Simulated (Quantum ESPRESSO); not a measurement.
# CaF2, fluorite type, strained in the (001) plane: a series in biaxial strain in the plane, part 5 of 6

What law, if any, do the results for CaF2, fluorite type, strained in the (001) plane follow against biaxial strain in the plane?

Quantum ESPRESSO 7.5; plane-wave DFT, PBE, GBRV ultrasoft pseudopotentials.

So far. Step 6 (Variable-cell relaxation, -3 %):  The last row is no step: it is a fresh SCF in the final cell with a new plane-wave basis, -0 meV from the row before.

**9. Variable-cell relaxation, 3 %**

File m7.relax.in:

```
&control
  prefix = 'm7.relax'
  outdir = './out'
  pseudo_dir = './pseudo'
  nstep = 40
  forc_conv_thr = 0.001
  calculation = 'vc-relax'
/
&system
  ibrav = 0
  nat = 6
  ntyp = 2
  ecutwfc = 50
  ecutrho = 250
  occupations = 'fixed'
/
&electrons
  conv_thr = 1e-10
  mixing_beta = 0.6
  electron_maxstep = 120
/
&ions
/
&cell
  cell_dofree = 'z'
  press_conv_thr = 0.3
/
ATOMIC_SPECIES
  Ca  40.0780  ca_pbe_v1.uspp.F.UPF
  F   18.9984  f_pbe_v1.4.uspp.F.UPF
CELL_PARAMETERS angstrom
  4.01238316405000 0.00000000000000 0.00000000000000
  0.00000000000000 4.01238316405000 0.00000000000000
  0.00000000000000 0.00000000000000 5.50908995300000
ATOMIC_POSITIONS crystal
  Ca  0.000000000000 0.000000000000 0.000000000000
  F   0.500000000000 0.000000000000 0.250000000400
  F   0.000000000000 0.500000000000 0.250000000400
  Ca  0.500000000000 0.500000000000 0.500000000000
  F   0.500000000000 0.000000000000 0.749999999600
  F   0.000000000000 0.500000000000 0.749999999600
K_POINTS automatic
  6 6 6 0 0 0
```

Command:

```console
$ OMP_NUM_THREADS=1 mpirun -n 4 pw.x -nk 4 -in m7.relax.in > m7.relax.out
```

What it wrote:

```text
[banner, memory and clock lines left out]
Program PWSCF v.7.5 starts
[...]
Message from routine setup:
[...]
number of electrons       =        48.00
     number of Kohn-Sham states=           24
     kinetic-energy cutoff     =      50.0000  Ry
     charge density cutoff     =     250.0000  Ry
[...]
number of k points=    40
[...]
Dense  grid:    39917 G-vectors     FFT dimensions: (  40,  40,  54)
[...]
Starting wfcs are   36 randomized atomic wfcs
[...]
estimated scf accuracy    <       0.72442254 Ry
[...]
estimated scf accuracy    <       0.40007937 Ry
[...]
estimated scf accuracy    <       0.00673305 Ry
[...]
estimated scf accuracy    <       0.00639800 Ry
[...]
estimated scf accuracy    <       0.00150322 Ry
[...]
estimated scf accuracy    <       0.00004193 Ry
[...]
estimated scf accuracy    <       0.00003056 Ry
[...]
estimated scf accuracy    <       0.00008186 Ry
[...]
estimated scf accuracy    <       0.00006800 Ry
[...]
estimated scf accuracy    <       0.00005001 Ry
[...]
estimated scf accuracy    <       0.00002844 Ry
[...]
estimated scf accuracy    <       0.00000293 Ry
[...]
estimated scf accuracy    <       0.00000050 Ry
[...]
estimated scf accuracy    <       0.00000092 Ry
[...]
estimated scf accuracy    <       0.00000019 Ry
[...]
estimated scf accuracy    <       0.00000003 Ry
[...]
estimated scf accuracy    <          6.4E-09 Ry
[...]
estimated scf accuracy    <          3.1E-10 Ry
[...]
highest occupied level (ev):     2.6959
!    total energy              =    -345.41356109 Ry
     estimated scf accuracy    <          6.1E-12 Ry
[...]
one-electron contribution =    -147.07698565 Ry
     hartree contribution      =      96.63965543 Ry
     xc contribution           =     -61.56107335 Ry
     ewald contribution        =    -233.41515752 Ry
     convergence has been achieved in  19 iterations
[...]
Total force =     0.000000     Total SCF correction =     0.000000
[...]
estimated scf accuracy    <       0.00000308 Ry
[...]
estimated scf accuracy    <       0.00000110 Ry
[...]
estimated scf accuracy    <       0.00000006 Ry
[...]
estimated scf accuracy    <          7.8E-09 Ry
[...]
estimated scf accuracy    <          1.3E-10 Ry
[...]
highest occupied level (ev):     2.7381
!    total energy              =    -345.41378641 Ry
     estimated scf accuracy    <          2.4E-11 Ry
[...]
one-electron contribution =    -146.67326151 Ry
     hartree contribution      =      96.49790315 Ry
     xc contribution           =     -61.56721677 Ry
     ewald contribution        =    -233.67121129 Ry
     convergence has been achieved in   6 iterations
[...]
Total force =     0.000000     Total SCF correction =     0.000000
[...]
estimated scf accuracy    <       0.00000370 Ry
[...]
estimated scf accuracy    <       0.00000131 Ry
[...]
estimated scf accuracy    <       0.00000007 Ry
[...]
estimated scf accuracy    <          9.1E-09 Ry
[...]
estimated scf accuracy    <          1.6E-10 Ry
[...]
estimated scf accuracy    <          2.4E-11 Ry
[...]
estimated scf accuracy    <          3.2E-12 Ry
[...]
estimated scf accuracy    <          2.4E-12 Ry
[...]
highest occupied level (ev):     2.7851
!    total energy              =    -345.41396694 Ry
     estimated scf accuracy    <          2.0E-13 Ry
[...]
one-electron contribution =    -146.22696936 Ry
     hartree contribution      =      96.34139727 Ry
     xc contribution           =     -61.57400520 Ry
     ewald contribution        =    -233.95438965 Ry
     convergence has been achieved in   9 iterations
[...]
Total force =     0.000000     Total SCF correction =     0.000000
[...]
estimated scf accuracy    <       0.00000791 Ry
[...]
estimated scf accuracy    <       0.00000257 Ry
[...]
estimated scf accuracy    <       0.00000016 Ry
[...]
estimated scf accuracy    <       0.00000002 Ry
[...]
estimated scf accuracy    <          4.3E-10 Ry
[...]
estimated scf accuracy    <          4.9E-12 Ry
[...]
estimated scf accuracy    <          1.7E-12 Ry
[...]
estimated scf accuracy    <          1.4E-12 Ry
[...]
highest occupied level (ev):     2.8571
!    total energy              =    -345.41410296 Ry
     estimated scf accuracy    <          9.3E-14 Ry
[...]
one-electron contribution =    -145.55336944 Ry
     hartree contribution      =      96.10572796 Ry
     xc contribution           =     -61.58429763 Ry
     ewald contribution        =    -234.38216385 Ry
     convergence has been achieved in   9 iterations
[...]
Total force =     0.000000     Total SCF correction =     0.000000
[...]
estimated scf accuracy    <       0.00000089 Ry
[...]
estimated scf accuracy    <       0.00000031 Ry
[...]
estimated scf accuracy    <       0.00000002 Ry
[...]
estimated scf accuracy    <          2.1E-09 Ry
[...]
estimated scf accuracy    <          4.1E-11 Ry
[...]
estimated scf accuracy    <          3.5E-12 Ry
[...]
highest occupied level (ev):     2.8812
!    total energy              =    -345.41411177 Ry
     estimated scf accuracy    <          4.7E-13 Ry
[...]
one-electron contribution =    -145.32927660 Ry
     hartree contribution      =      96.02746674 Ry
     xc contribution           =     -61.58773249 Ry
     ewald contribution        =    -234.52456942 Ry
     convergence has been achieved in   7 iterations
[...]
Total force =     0.000000     Total SCF correction =     0.000000
[...]
number of electrons       =        48.00
     number of Kohn-Sham states=           24
     kinetic-energy cutoff     =      50.0000  Ry
     charge density cutoff     =     250.0000  Ry
[...]
number of k points=    40
[...]
Dense  grid:    39267 G-vectors     FFT dimensions: (  40,  40,  54)
[...]
Starting wfcs are   36 randomized atomic wfcs
[...]
estimated scf accuracy    <       0.69161206 Ry
[...]
estimated scf accuracy    <       0.35601508 Ry
[...]
estimated scf accuracy    <       0.00613329 Ry
[...]
estimated scf accuracy    <       0.00434618 Ry
[...]
estimated scf accuracy    <       0.00058437 Ry
[...]
estimated scf accuracy    <       0.00001391 Ry
[...]
estimated scf accuracy    <       0.00000036 Ry
[...]
estimated scf accuracy    <       0.00000014 Ry
[...]
estimated scf accuracy    <       0.00000002 Ry
[...]
estimated scf accuracy    <       0.00000002 Ry
[...]
estimated scf accuracy    <          4.3E-10 Ry
[...]
estimated scf accuracy    <          1.4E-11 Ry
[...]
highest occupied level (ev):     2.8812
!    total energy              =    -345.41409670 Ry
     estimated scf accuracy    <          1.6E-13 Ry
[...]
```

Run time: 1.7 min. Hardware: 4 MPI ranks of Arm Neoverse V1, shared host; peak memory 0.45 GiB.

Relaxation path:

```csv
step,energy less that of the first step (eV),largest force (eV/Å),volume (Å³)
1,0.0000,0.0000,88.69
2,-0.0031,0.0000,88.40
3,-0.0055,0.0000,88.09
4,-0.0074,0.0000,87.61
5,-0.0075,0.0000,87.45
6,-0.0073,0.0000,87.45
```

```
conventional cell, symmetrised  before  after  change
                         a (Å)   4.012  4.012  -0.0 %
                         b (Å)   4.012  4.012  -0.0 %
                         c (Å)   5.509  5.432  -1.4 %
              volume (Å³/atom)   14.78  14.58  -1.4 %
```

 The last row is no step: it is a fresh SCF in the final cell with a new plane-wave basis, +0 meV from the row before.

Read from the output:

- free energy: -4699.5982 eV
- valence top, on the run's zero: 2.881 eV

**10. SCF with pw.x, 3 %**

File m7.scf.in:

```
&control
  prefix = 'm7.scf'
  outdir = './out'
  pseudo_dir = './pseudo'
  calculation = 'scf'
  tprnfor = .true.
/
&system
  ibrav = 0
  nat = 6
  ntyp = 2
  ecutwfc = 40
  ecutrho = 200
  occupations = 'fixed'
  nbnd = 28
/
&electrons
  conv_thr = 1e-09
  mixing_beta = 0.6
  electron_maxstep = 120
/
ATOMIC_SPECIES
  Ca  40.0780  ca_pbe_v1.uspp.F.UPF
  F   18.9984  f_pbe_v1.4.uspp.F.UPF
CELL_PARAMETERS angstrom
  4.01238316400000 0.00000000000000 0.00000000000000
  0.00000000000000 4.01238316400000 0.00000000000000
  0.00000000000000 0.00000000000000 5.43197305800000
ATOMIC_POSITIONS crystal
  Ca  0.000000000000 0.000000000000 0.000000000000
  F   0.500000000000 0.000000000000 0.249999999900
  F   0.000000000000 0.500000000000 0.249999999900
  Ca  0.500000000000 0.500000000000 0.500000000000
  F   0.500000000000 0.000000000000 0.750000000100
  F   0.000000000000 0.500000000000 0.750000000100
K_POINTS automatic
  6 6 6 0 0 0
```

Command:

```console
$ OMP_NUM_THREADS=1 mpirun -n 4 pw.x -nk 4 -in m7.scf.in > m7.scf.out
```

What it wrote:

```text
[banner, memory and clock lines left out]
Program PWSCF v.7.5 starts
[...]
Message from routine setup:
[...]
number of electrons       =        48.00
     number of Kohn-Sham states=           28
     kinetic-energy cutoff     =      40.0000  Ry
     charge density cutoff     =     200.0000  Ry
[...]
number of k points=    40
[...]
Dense  grid:    28139 G-vectors     FFT dimensions: (  36,  36,  48)
[...]
Starting wfcs are   36 randomized atomic wfcs
[...]
estimated scf accuracy    <       0.71630302 Ry
[...]
estimated scf accuracy    <       0.39083572 Ry
[...]
estimated scf accuracy    <       0.00653590 Ry
[...]
estimated scf accuracy    <       0.00381568 Ry
[...]
estimated scf accuracy    <       0.00007298 Ry
[...]
estimated scf accuracy    <       0.00000235 Ry
[...]
estimated scf accuracy    <       0.00000176 Ry
[...]
estimated scf accuracy    <       0.00000007 Ry
[...]
estimated scf accuracy    <       0.00000002 Ry
[...]
highest occupied, lowest unoccupied level (ev):     2.8812    9.5680
!    total energy              =    -345.41301090 Ry
     estimated scf accuracy    <          4.7E-11 Ry
[...]
one-electron contribution =    -145.32662725 Ry
     hartree contribution      =      96.02585239 Ry
     xc contribution           =     -61.58766661 Ry
     ewald contribution        =    -234.52456943 Ry
     convergence has been achieved in  10 iterations
[...]
Total force =     0.000001     Total SCF correction =     0.000006
[...]
```

Run time: 12 s. Hardware: 4 MPI ranks; peak memory 0.35 GiB; 47 s of CPU time.

Read from the output:

| Quantity | Value |
| --- | --- |
| free energy | -4699.5834 eV |
| conduction bottom, on the run's zero | 9.568 eV |
| gap by band count | 6.687 eV |

**11. Complex band structure, 3 %**

File m7.cbs.in:

```
&inputcond
  outdir = './out'
  prefixl = 'm7.scf'
  band_file = 'm7.cbs'
  ikind = 0
  ewind = 4.0
  epsproj = 1e-05
  nz1 = 7
  energy0 = 9.45
  denergy = -0.15
/
3
  0.00000000 0.00000000 1.00000000
  0.50000000 0.00000000 1.00000000
  0.50000000 0.50000000 1.00000000
71
```

Command:

```console
$ OMP_NUM_THREADS=1 mpirun -n 4 pwcond.x -in m7.cbs.in > m7.cbs.out
```

What it wrote:

```text
[banner, memory and clock lines left out]
Program PWCOND v.7.5 starts
[citation notice left out]

[...]
./out/m7.scf.save/

     IMPORTANT: XC functional enforced from input :
     Exchange-correlation= PBE
                           (   1   4   3   4   0   0   0)
     Any further DFT definition will be discarded
     Please, verify this is what you really want

     Check: negative core charge=   -0.000001
     Reading collected, re-writing distributed wavefunctions

===== INPUT FILE containing the left lead =====

     GEOMETRY:

[...]
Right moving states:
   k1(2pi/a)   k2(2pi/a)   E-Ef (eV)
  -0.4276926   0.0000000  -0.9000000
  -0.4276926   0.0000000  -0.9000000
 Left moving states:
   k1(2pi/a)   k2(2pi/a)   E-Ef (eV)
   0.4276926  -0.0000000  -0.9000000
   0.4276926  -0.0000000  -0.9000000

---  E-Ef =   -1.0500000  k =    0.5000000   0.5000000
---  ie =         71  ik =          3
 Nchannels of the left tip =            2
 Right moving states:
   k1(2pi/a)   k2(2pi/a)   E-Ef (eV)
  -0.4912746  -0.0000000  -1.0500000
  -0.4912746  -0.0000000  -1.0500000
 Left moving states:
   k1(2pi/a)   k2(2pi/a)   E-Ef (eV)
   0.4912746  -0.0000000  -1.0500000
   0.4912746  -0.0000000  -1.0500000

[...]
```

Elapsed: 3.8 min, on 4 MPI ranks; peak memory 0.28 GiB; 15 min of CPU time.

K across = (0, 0) in the cell's reciprocal vectors; values within 0.0025 1/Å of each other count once, columns are sorted by size at each energy, a dash where no further value was kept. Table of Im kz of the slowest decaying states by energy, zero at the highest filled level of the SCF mesh:

| energy (eV) | decay 1 (Å⁻¹) | decay 2 (Å⁻¹) | decay 3 (Å⁻¹) |
| --- | --- | --- | --- |
| -1.050 | 0.523 | 0.752 | 1.29 |
| -0.450 | 0.23 | 1.25 | 1.28 |
| 0.000 | 0.183 | 0.739 | 1.23 |
| 0.450 | 0.294 | 0.31 | 0.886 |
| 1.050 | 0.402 | 0.422 | 1.00 |
| 1.500 | 0.446 | 0.483 | 1.06 |
| 1.950 | 0.476 | 0.528 | 1.10 |
| 2.550 | 0.501 | 0.572 | 1.05 |
| 3.000 | 0.509 | 0.595 | 1.02 |
| 3.450 | 0.509 | 0.612 | 0.989 |
| 4.050 | 0.496 | 0.626 | 0.946 |
| 4.500 | 0.475 | 0.631 | 0.907 |
| 4.950 | 0.443 | 0.631 | 0.856 |
| 5.550 | 0.377 | 0.624 | 0.778 |
| 6.000 | 0.303 | 0.612 | 0.71 |
| 6.450 | 0.183 | 0.595 | 0.628 |
| 7.050 | 0.482 | 0.559 | 0.736 |
| 7.500 | 0.302 | 0.521 | 0.697 |
| 7.950 | 0.467 | 0.61 | 0.647 |
| 8.550 | 0.072 | 0.163 | 0.352 |
| 9.000 | 0.167 | 0.371 | 1.10 |

(Part 5 of 6 ends here.)

[Logs are printed without paths, hosts, clocks, repeated set-up lines and the standing remarks that a program may print on its own settings, such as how far it seeks lower states.]

[Hosts, paths, dates, database ids (printed as entryN), source tags and the programs' standing remarks are cut or masked in the printed files.]

[Maps of the electrostatic potential energy from the unnamed code leave out the sawtooth potential of an applied field or a dipole correction, so their vacuum need not be flat; planar profiles and work functions include it.]
